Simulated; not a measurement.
# Gap against volume in random wurtzite alloy of AlN and GaN (72 atoms)

The cell holds 72 atoms: 18 Ga, 36 N and 18 Al. Cell: a = 9.543 Å, b = 9.542 Å, c = 10.226 Å, α = 90.0°, β = 90.0°, γ = 120.0°. It derives from AlN (wurtzite) and GaN, repeated 3×3×2. The starting structure: Wurtzite AlN, 3 x 3 x 2 conventional cells, 18 of 36 Al sites given to Ga at random (x = 0.500), lattice by Vegard's rule (a = 3.151 Å, c = 5.083 Å); not relaxed, displaced by a Gaussian of 0.02 Å.

Calculated with an electronic-structure code: Kohn-Sham DFT, PBE, PAW (set soft_1), plane waves; cutoff 420 eV, Γ point, fixed occupations. The relaxed cell was scaled evenly and the atoms were relaxed at each volume. The gap is that between the highest filled and the lowest empty Kohn-Sham level on the run's k-points.

| volume (Å³/atom) | gap (eV) |
| --- | --- |
| 10.080 | 3.521 |
| 10.528 | 3.194 |
| 10.864 | ? |
| 11.200 | 2.729 |
| 11.536 | 2.511 |
| 11.872 | 2.303 |

**Question.** Fit a straight line in ln V to the rows given and interpolate to the withheld row.

Worked fit:

A volume deformation potential makes the spacing linear in u = ln(V/V0), with V0 = 11.200 Å³ the relaxed volume; v is the spacing.

```
u = ln(V/V0)  v (eV)
   -0.105362  3.5209
  -0.0618747   3.194
           0  2.7294
   0.0295594   2.511
   0.0582688  2.3033
```

With n = 5: mean u = -0.0158817, mean v = 2.85172, Σ(u − ū)² = 0.017937, Σ(u − ū)(v − v̄) = -0.13371. Slope b = -0.13371 / 0.017937 = -7.4543; intercept a = v̄ − b ū = 2.7333.

At the withheld volume u = -0.03046, and v = a + b u.

Prediction at 10.864: 2.960 eV. The run gave 2.958 eV, so the fit is high by 0.0022 eV (0.074 % of the value).

The slope, -7.45 eV, says that the spacing narrows on expansion. Among the rows given, the largest miss of the fit is at 11.872, by 0.0043 eV (0.35 % of the range of the table).

Limits: The table spans 16 % in volume, wide for a linear law. Semilocal functionals tend to put gaps under measured ones. Only the Γ point is sampled. The mesh needn't hold the band edges.

Wall times in the study that this comes from, which may hold more runs than are used here (PBE, AlGaN2, 72 atoms, k-mesh 1×1×1, cutoff 420 eV), all on 4 threads of Arm Neoverse V1, shared host:

| run | runs | wall time |
| --- | --- | --- |
| SCF and DOS | 1 | 14 s |
| relaxation of atoms | 5 | 17 to 25 s each |

[Logs are printed without paths, hosts, clocks, repeated set-up lines and the standing remarks that a program may print on its own settings, such as how far it seeks lower states.]

[Hosts, paths, dates, database ids (printed as entryN), source tags and the programs' standing remarks are cut or masked in the printed files.]
